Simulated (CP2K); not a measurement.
## Core excitations of oxirane

Wanted: line positions and strengths at the O K and C K edges of oxirane.

Main program and level: CP2K 2026.2; linear-response TDDFT with core-valence separation, all-electron GAPW.

## (1) The structure

Bond lengths: C1–C2 1.503 Å, C1–O3 1.433 Å, C2–O3 1.433 Å, C1–H4 1.082 Å, C1–H5 1.082 Å, C2–H6 1.082 Å, C2–H7 1.082 Å. Angles: C1–C2–O3 58.4°, C1–C2–H6 118.5°, C1–C2–H7 118.5°, O3–C2–H6 117.5°, O3–C2–H7 117.5°, H6–C2–H7 115.0°, C2–C1–O3 58.4°, C2–C1–H4 118.5°, C2–C1–H5 118.5°, O3–C1–H4 117.5°, O3–C1–H5 117.5°, H4–C1–H5 115.0°, C1–O3–C2 63.2°.

## (2) Geometry

The start structure is a rough guess, built from the bonding pattern.

File run.inp:

```
&GLOBAL
  PROJECT mol
  RUN_TYPE GEO_OPT
  PRINT_LEVEL LOW
&END GLOBAL
&MOTION
  &GEO_OPT
    OPTIMIZER BFGS
    MAX_ITER 60
    MAX_FORCE 6.0E-4
    MAX_DR 6.0E-3
    RMS_DR 3.0E-3
  &END GEO_OPT
&END MOTION
&FORCE_EVAL
  &DFT
    BASIS_SET_FILE_NAME BASIS_MOLOPT_UZH
    POTENTIAL_FILE_NAME POTENTIAL_UZH
    CHARGE 0
    &MGRID
      CUTOFF 320
      REL_CUTOFF 40
    &END MGRID
    &SCF
      EPS_SCF 1.0E-6
      MAX_SCF 60
    &END SCF
    &XC
      &XC_FUNCTIONAL PBE
      &END XC_FUNCTIONAL
    &END XC
  &END DFT
  &SUBSYS
    &CELL
      ABC 10 10 10
      PERIODIC XYZ
    &END CELL
    &TOPOLOGY
      &CENTER_COORDINATES
      &END CENTER_COORDINATES
    &END TOPOLOGY
    &COORD
      C     0.751200    0.019800   -0.018600
      C    -0.751100   -0.018200   -0.023400
      O    -0.002600   -0.047100    1.198700
      H     1.244500    0.955300   -0.249400
      H     1.290800   -0.868500   -0.320900
      H    -1.243200   -0.932600   -0.328900
      H    -1.289600    0.891200   -0.257400
    &END COORD
    &KIND C
      BASIS_SET TZV2P-MOLOPT-PBE-GTH-q4
      POTENTIAL GTH-PBE-q4
    &END KIND
    &KIND O
      BASIS_SET TZV2P-MOLOPT-PBE-GTH-q6
      POTENTIAL GTH-PBE-q6
    &END KIND
    &KIND H
      BASIS_SET TZV2P-MOLOPT-PBE-GTH-q1
      POTENTIAL GTH-PBE-q1
    &END KIND
  &END SUBSYS
&END FORCE_EVAL
```

Launch:

```bash
OMP_NUM_THREADS=2 cp2k.psmp -i run.inp -o run.out
```

Numbers of over 12 decimals in the logs are rounded to 6 here.

The log of the run:

```text
 [... set-up and first SCF ...]
    13 DIIS/Diag.  0.61E-06    0.4     0.00000051       -29.7255863450 -1.37E-11
  *** SCF run converged in    13 steps ***
  Electronic density on regular grids:        -18.0000000145       -0.0000000145
  Core density on regular grids:               17.9999999989       -0.0000000011
  Total charge density on r-space grids:       -0.0000000155
  Total charge density g-space grids:          -0.0000000155
  Overlap energy of the core charge distribution:               1.59376e-06
[...]
Total charge density on r-space grids:        0.0000001166
  Total charge density g-space grids:           0.0000001166
  Overlap energy of the core charge distribution:               1.216e-06
  Self energy of the core charge distribution:                -73.830313
  Core Hamiltonian energy:                                     22.111027
  Hartree energy:                                              30.383011
  Exchange-correlation energy:                                 -8.391460
  Total energy:                                               -29.727734
 ENERGY| Total FORCE_EVAL ( QS ) energy [hartree]            -29.727734
```

The job ended after 46 s (2 threads of Arm Neoverse V1, shared host; peak memory 0.6 GiB).

The optimisation converged. Bond lengths (Å): C1–C2 1.472, C1–O3 1.447, C2–O3 1.447, C–H 1.093.

## (3) O K edge, PBEh(45%), aug-cc-pVTZ

One atom of each bonding pattern is excited: O3 (bonded to 2 C).

File run.inp:

```
&GLOBAL
  PROJECT mol
  RUN_TYPE ENERGY
  PRINT_LEVEL LOW
&END GLOBAL
&FORCE_EVAL
  &DFT
    BASIS_SET_FILE_NAME EMSL_BASIS_SETS
    POTENTIAL_FILE_NAME POTENTIAL
    AUTO_BASIS RI_XAS MEDIUM
    CHARGE 0
    &MGRID
      CUTOFF 300
      REL_CUTOFF 50
      NGRIDS 5
    &END MGRID
    &QS
      METHOD GAPW
    &END QS
    &POISSON
      PERIODIC NONE
      PSOLVER WAVELET
    &END POISSON
    &SCF
      SCF_GUESS ATOMIC
      EPS_SCF 1.0E-07
      MAX_SCF 60
    &END SCF
    &XC
      &XC_FUNCTIONAL
        &HYB_GGA_XC_PBEH
          _BETA 0.45
        &END HYB_GGA_XC_PBEH
      &END XC_FUNCTIONAL
      &HF
        FRACTION 0.45
        &MEMORY
          MAX_MEMORY 3000
        &END MEMORY
      &END HF
    &END XC
    &XAS_TDP
      &DONOR_STATES
        DEFINE_EXCITED BY_INDEX
        ATOM_LIST 3
        STATE_TYPES 1s
        N_SEARCH 3
        LOCALIZE
      &END DONOR_STATES
      TAMM_DANCOFF T
      N_EXCITED 30
      GRID O 150 200
      &KERNEL
        RI_REGION 3
        &XC_FUNCTIONAL
          &HYB_GGA_XC_PBEH
            _BETA 0.45
          &END HYB_GGA_XC_PBEH
        &END XC_FUNCTIONAL
        &EXACT_EXCHANGE
          FRACTION 0.45
        &END EXACT_EXCHANGE
      &END KERNEL
    &END XAS_TDP
    &LOCALIZE
    &END LOCALIZE
  &END DFT
  &SUBSYS
    &CELL
      ABC 11 11 11
      PERIODIC NONE
    &END CELL
    &TOPOLOGY
      &CENTER_COORDINATES
      &END CENTER_COORDINATES
    &END TOPOLOGY
    &COORD
      C     0.736087    0.021214   -0.051233
      C    -0.735933   -0.014231   -0.054957
      O    -0.001181   -0.071349    1.190880
      H     1.251590    0.971511   -0.211109
      H     1.295556   -0.877506   -0.325653
      H    -1.249606   -0.939369   -0.331119
      H    -1.296512    0.909731   -0.216809
    &END COORD
    &KIND C
      BASIS_SET aug-cc-pVTZ
      POTENTIAL ALL
    &END KIND
    &KIND O
      BASIS_SET aug-cc-pVTZ
      POTENTIAL ALL
    &END KIND
    &KIND H
      BASIS_SET aug-cc-pVTZ
      POTENTIAL ALL
    &END KIND
  &END SUBSYS
&END FORCE_EVAL
```

The log of the run:

```text
[banner, memory and clock lines left out]
 [... set-up lines ...]
 [... banner ...]
 TOTAL NUMBERS AND MAXIMUM NUMBERS
  Total number of            - Atomic kinds:                                   3
                             - Atoms:                                          7
                             - Shell sets:                                    75
                             - Shells:                                        78
                             - Primitive Cartesian functions:                110
                             - Cartesian basis functions:                    265
                             - Spherical basis functions:                    230
  Maximum angular momentum of the orbital basis functions:                     3
 SCF PARAMETERS         Density guess:                                    ATOMIC
                        max_scf:                                              60
                        max_scf_history:                                       0
                        max_diis:                                              4
                        eps_scf:                                        1.00E-07
                        eps_scf_history:                                0.00E+00
                        eps_diis:                                       1.00E-01
                        eps_eigval:                                     1.00E-05
                        level_shift [a.u.]:                             0.000000
                        Mixing method:                           DIRECT_P_MIXING
                        No outer SCF
 Extrapolation method: initial_guess
 Number of electrons:                                                         24
 Number of occupied orbitals:                                                 12
 Number of molecular orbitals:                                                12
 Number of orbital functions:                                                230
 Number of independent orbital functions:                                    230
 SCF WAVEFUNCTION OPTIMIZATION
  Step     Update method      Time    Convergence         Total energy    Change
     1 P_Mix/Diag. 0.40E+00   21.0     0.25937525      -154.3252183518 -1.54E+02
     2 P_Mix/Diag. 0.40E+00    3.0     0.16072089      -153.9543743143  3.71E-01
     3 P_Mix/Diag. 0.40E+00    3.0     0.11659836      -153.8024108619  1.52E-01
     4 P_Mix/Diag. 0.40E+00    3.0     0.08203844      -153.7377774834  6.46E-02
     5 DIIS/Diag.  0.61E-02    3.0     0.06821378      -153.7088323378  2.89E-02
     6 DIIS/Diag.  0.37E-02    3.1     0.00041991      -153.6798710961  2.90E-02
     7 DIIS/Diag.  0.28E-02    3.1     0.00070854      -153.6798765274 -5.43E-06
     8 DIIS/Diag.  0.38E-02    3.1     0.00094613      -153.6798708688  5.66E-06
     9 DIIS/Diag.  0.34E-03    3.0     0.00035934      -153.6798809968 -1.01E-05
    10 DIIS/Diag.  0.53E-04    3.0     0.00001972      -153.6798811658 -1.69E-07
    11 DIIS/Diag.  0.38E-05    3.0     0.00000225      -153.6798811674 -1.58E-09
    12 DIIS/Diag.  0.13E-05    3.0     0.00000095      -153.6798811674 -2.83E-11
    13 DIIS/Diag.  0.13E-05    3.0     0.00000025      -153.6798811675 -2.02E-12
    14 DIIS/Diag.  0.55E-06    3.0     0.00000009      -153.6798811675 -5.40E-13
  *** SCF run converged in    14 steps ***
  Electronic density on regular grids:        -18.4399955481        5.5600044519
  Core density on regular grids:               24.0000000000       -0.0000000000
  Hard and soft densities (Lebedev):         -146.3228322439     -140.7628279005
  Total Rho_soft + Rho1_hard - Rho1_soft      -23.9999998915
  Total charge density (r-space):               0.0000001085
  Total Rho_soft + Rho0_soft (g-space):         0.0000000119
  Overlap energy of the core charge distribution:               3.45501e-06
  Self energy of the core charge distribution:               -136.777509
  Core Hamiltonian energy:                                    -19.213623
  Hartree energy:                                              46.513380
  Exchange-correlation energy:                                 -5.089352
  Hartree-Fock Exchange energy:                                -8.982689
  GAPW| Exc from hard and soft atomic rho1:                    -6.651903
  GAPW| local Eh = 1 center integrals:                        -23.478187
  Total energy:                                              -153.679881
  !===========================================================================!
  !                              XAS TDP                                      !
  !    Starting TDDFPT driven X-rays absorption spectroscopy calculations     !
  !===========================================================================!
  # Create and initialize the XAS_TDP environment
 LOCALIZE| The spread relative to a set of orbitals is computed
 LOCALIZE| Orbitals to be localized: Those with index between          1 and        3
 LOCALIZE| Spread defined by the Berry phase operator
 LOCALIZE| Optimal unitary transformation generated by Jacobi algorithm
  XAS_TDP| Reference calculation: Restricted Closed-Shell Kohn-Sham
  XAS_TDP| Tamm-Dancoff Approximation (TDA): On
  XAS_TDP| Transition Dipole Representation: VELOCITY
  XAS_TDP| EPS_PGF_XAS: 1.0E-05 (= EPS_PGF_ORB)
  XAS_TDP| EPS_FILTER: 1.0E-10
  XAS_TDP| Radial Grid(s) Info: Kind,  na,  nr
                                   O, 150, 200
  XAS_TDP| RI Region's Radius:  3.00 Ang
  XAS_TDP| XC Kernel Functional(s) used for the kernel:
 [... set-up lines ...]
  XAS_TDP| Exact Exchange Kernel: Yes
  EXACT_EXCHANGE| Scale: 0.450
  EXACT_EXCHANGE| Potential : Coulomb
  EXACT_EXCHANGE| EPS_SCREENING: 1.0E-08
  XAS_TDP| Overlap matrix occupation:  1.00
  # Localizing core orbitals for better identification
    Spread Functional     sum_in -w_i ln(|z_in|^2)    sum_in w_i(1-|z_in|^2)
                          sum_in w_i(1-|z_in|^2)/n
    Initial Spread (Berry) :                 4.2278707961        3.8766122865
                                             1.2922040955
    Localization by iterative Jacobi rotation
    Localization  for spin   1 converged in      2 iterations
    Spread Functional     sum_in -w_i ln(|z_in|^2)    sum_in w_i(1-|z_in|^2)
                          sum_in w_i(1-|z_in|^2)/n
    Total Spread (Berry) :                   0.2506079627        0.2502689240
                                             0.0834229747
  # Diagonalize localized MOs wrt the KS matrix in the subspace of each excited
    atom for better donor state identification.
  # Assign the relevant subset of the    3  lowest energy MOs to excited atoms
                    Associated    Associated        Distance to   MO spread (Ang^2)
  Spin  MO index    atom index     atom kind    MO center (Ang)   -w_i ln(|z_ij|^2)
     1         1             3             O          1.761E-04           1.499E-02
  # Integrating the xc kernel on the atomic grids ...
      Excited atom, natoms in RI_REGION:
                 3                    7
  # Computing the RI 3-center Coulomb integrals ...
  # Computing the RI 3-center Exchange integrals for batch    1(/   1) of 1 atoms of kind: O
  # Start of calculations for donor state of type 1s for atom   3 of kind O
    The following localized MO(s) have been associated with the donor state(s)
    based on the overlap with the components of a minimal STO basis:
                                             Spin   MO index     overlap(sum)
                                                1          1          0.99837
    The next best overlap for spin 1 is 0.00000 for MO with index    1
    Mulliken population analysis retricted to the associated MO(s) yields:
                                                  Spin  MO index     charge
                                                     1         1      0.999
    Calculations done:
    First singlet XAS excitation energy (eV):                530.344016
  !===========================================================================!
  !     End of TDDFPT driven X-rays absorption spectroscopy calculations      !
  !===========================================================================!
 ENERGY| Total FORCE_EVAL ( QS ) energy [hartree]           -153.679881
```

Elapsed: 69 s, on 2 threads; peak memory 2.8 GiB; 2.1 min of CPU time.

230 basis functions. The leading line of an atom is its first one with 35 % of the strongest within 2.5 eV of its lowest line over the strength cut. The first lines with a strength over 0.0015, states within 0.01 eV together:

| atom | energy (eV) | states | strength, one atom |
| --- | --- | --- | --- |
| O3 (bonded to 2 C) | 530.34 | 1 | 0.0343 |
|  | 530.62 | 1 | 0.0458 |
|  | 533.35 | 1 | 0.0160 |
|  | 534.46 | 1 | 0.0123 |
|  | 535.80 | 1 | 0.0024 |
|  | 536.41 | 1 | 0.0017 |
|  | 537.40 | 1 | 0.0048 |

On this uncorrected scale the thresholds (GW2X ionisation energy less its shift, from the run below) lie at O3 533.2 eV; lines above them are discretised continuum.

Broadened with Gaussians of full width 0.5 eV, alike atoms added (oscillator strength per eV; rows of zeros left out):

| E (eV) | sum |
| --- | --- |
| 529.75 | 0.001 |
| 530.00 | 0.019 |
| 530.25 | 0.077 |
| 530.50 | 0.122 |
| 530.75 | 0.081 |
| 531.00 | 0.018 |
| 531.25 | 0.001 |
| 531.50 | 0.001 |
| 531.75 | 0.001 |
| 532.75 | 0.001 |
| 533.00 | 0.008 |
| 533.25 | 0.027 |
| 533.50 | 0.024 |
| 533.75 | 0.007 |
| 534.00 | 0.004 |
| 534.25 | 0.015 |
| 534.50 | 0.023 |
| 534.75 | 0.009 |
| 535.00 | 0.001 |
| 535.50 | 0.002 |
| 535.75 | 0.004 |
| 536.00 | 0.003 |
| 536.25 | 0.003 |
| 536.50 | 0.003 |
| 536.75 | 0.001 |
| 537.00 | 0.003 |
| 537.25 | 0.014 |
| 537.50 | 0.017 |
| 537.75 | 0.013 |
| 538.00 | 0.016 |
| 538.25 | 0.009 |
| 538.50 | 0.002 |
| 538.75 | 0.001 |
| 539.00 | 0.003 |
| 539.25 | 0.009 |
| 539.50 | 0.006 |
| 539.75 | 0.001 |

## (4) GW2X correction, O K edge

Changed: GW2X switched on. The orbitals of the earlier run with this functional and basis are copied in, so most of the SCF is skipped.

Changes to run.inp since step 3:

```diff
@@ -24,3 +24,3 @@
     &SCF
-      SCF_GUESS ATOMIC
+      SCF_GUESS RESTART
       EPS_SCF 1.0E-07
@@ -63,2 +63,4 @@
       &END KERNEL
+      &GW2X
+      &END GW2X
     &END XAS_TDP
```

The log of the run:

```text
 [... SCF ...]
 Total energy:                                              -153.679881
 [...]
  # Start of calculations for donor state of type 1s for atom   3 of kind O
    The following localized MO(s) have been associated with the donor state(s)
    based on the overlap with the components of a minimal STO basis:
                                             Spin   MO index     overlap(sum)
                                                1          1          0.99837
    The next best overlap for spin 1 is 0.00000 for MO with index    1
    Mulliken population analysis retricted to the associated MO(s) yields:
                                                  Spin  MO index     charge
                                                     1         1      0.999
    - GW2X correction for donor MO with spin  1 and MO index    1:
                             iteration                convergence (eV)
                                     1                       18.041946
                                     2                        4.824228
                                     3                        0.195093
                                     4                        0.364193
                                     5                        0.087111
                                     6                        0.015825
                                     7                        0.000151
      Final GW2X shift for this donor MO (eV):   2.976384
    Calculations done:
    First singlet XAS excitation energy (eV):                533.320410
    Ionization potentials for XPS (GW2X):                    536.154159
  !===========================================================================!
  !     End of TDDFPT driven X-rays absorption spectroscopy calculations      !
  !===========================================================================!
 ENERGY| Total FORCE_EVAL ( QS ) energy [hartree]           -152.917467
```

Wall time 32 s (2 threads); peak memory 3.1 GiB; 58 s of CPU time.

The closing ENERGY line (-152.917 Ha) differs from the SCF total energy (-153.680 Ha); it is printed after the GW2X step and isn't used here.

Against PBEh(45%) in aug-cc-pVTZ, the leading line moves by +2.98 eV, to 533.32 eV.

| atom | GW2X shift (eV) | core ionisation energy (eV) | leading line (eV) | term value (eV) |
| --- | --- | --- | --- | --- |
| O3 | 2.98 | 536.15 | 533.32 | 2.83 |

## (5) C K edge, PBEh(45%), aug-cc-pVTZ

One atom of each bonding pattern is excited: C1 (bonded to C, O and 2 H), counted 2 times.

Changes to run.inp since step 4:

```diff
@@ -44,3 +44,3 @@
         DEFINE_EXCITED BY_INDEX
-        ATOM_LIST 3
+        ATOM_LIST 1
         STATE_TYPES 1s
@@ -51,3 +51,3 @@
       N_EXCITED 30
-      GRID O 150 200
+      GRID C 150 200
       &KERNEL
@@ -63,4 +63,2 @@
       &END KERNEL
-      &GW2X
-      &END GW2X
     &END XAS_TDP
```

The log of the run:

```text
 [... SCF ...]
 Total energy:                                              -153.679881
 [...]
  # Start of calculations for donor state of type 1s for atom   1 of kind C
    The following localized MO(s) have been associated with the donor state(s)
    based on the overlap with the components of a minimal STO basis:
                                             Spin   MO index     overlap(sum)
                                                1          2          0.99997
    The next best overlap for spin 1 is 0.00000 for MO with index    1
    Mulliken population analysis retricted to the associated MO(s) yields:
                                                  Spin  MO index     charge
                                                     1         2      1.001
    Calculations done:
    First singlet XAS excitation energy (eV):                284.439808
  !===========================================================================!
  !     End of TDDFPT driven X-rays absorption spectroscopy calculations      !
  !===========================================================================!
 ENERGY| Total FORCE_EVAL ( QS ) energy [hartree]           -153.679881
```

The job ended after 29 s (2 threads; peak memory 2.8 GiB).

230 basis functions. The leading line of an atom is its first one with 35 % of the strongest within 2.5 eV of its lowest line over the strength cut. The first lines with a strength over 0.0015, states within 0.01 eV together:

| atom | energy (eV) | states | strength, one atom |
| --- | --- | --- | --- |
| C1 (bonded to C, O and 2 H), 2 alike | 284.44 | 1 | 0.0462 |
|  | 285.14 | 1 | 0.0057 |
|  | 285.66 | 1 | 0.0217 |
|  | 285.78 | 1 | 0.0166 |
|  | 286.16 | 1 | 0.0027 |
|  | 287.14 | 1 | 0.0039 |
|  | 287.70 | 1 | 0.0085 |

On this uncorrected scale the thresholds (GW2X ionisation energy less its shift, from the run below) lie at C1 287.2 eV; lines above them are discretised continuum.

Broadened with Gaussians of full width 0.5 eV, alike atoms added (oscillator strength per eV; rows of zeros left out):

| E (eV) | sum |
| --- | --- |
| 283.75 | 0.001 |
| 284.00 | 0.021 |
| 284.25 | 0.116 |
| 284.50 | 0.166 |
| 284.75 | 0.064 |
| 285.00 | 0.023 |
| 285.25 | 0.034 |
| 285.50 | 0.092 |
| 285.75 | 0.138 |
| 286.00 | 0.068 |
| 286.25 | 0.017 |
| 286.50 | 0.003 |
| 286.75 | 0.003 |
| 287.00 | 0.015 |
| 287.25 | 0.023 |
| 287.50 | 0.054 |
| 287.75 | 0.100 |
| 288.00 | 0.064 |
| 288.25 | 0.029 |
| 288.50 | 0.019 |
| 288.75 | 0.018 |
| 289.00 | 0.021 |
| 289.25 | 0.018 |
| 289.50 | 0.007 |
| 289.75 | 0.003 |
| 290.00 | 0.015 |
| 290.25 | 0.041 |
| 290.50 | 0.032 |
| 290.75 | 0.022 |
| 291.00 | 0.028 |
| 291.25 | 0.026 |
| 291.50 | 0.048 |
| 291.75 | 0.075 |
| 292.00 | 0.052 |
| 292.25 | 0.040 |
| 292.50 | 0.049 |
| 292.75 | 0.032 |
| 293.00 | 0.029 |
| 293.25 | 0.039 |
| 293.50 | 0.052 |
| 293.75 | 0.026 |

(Part 1 of 3 ends here.)

[Banner, clock and machine lines of the logs are left out without a mark of their own.]

[Logs are printed without paths, hosts, clocks, repeated set-up lines and the standing remarks that a program may print on its own settings, such as how far it seeks lower states.]

[Hosts, paths, dates, database ids (printed as entryN), source tags and the programs' standing remarks are cut or masked in the printed files.]
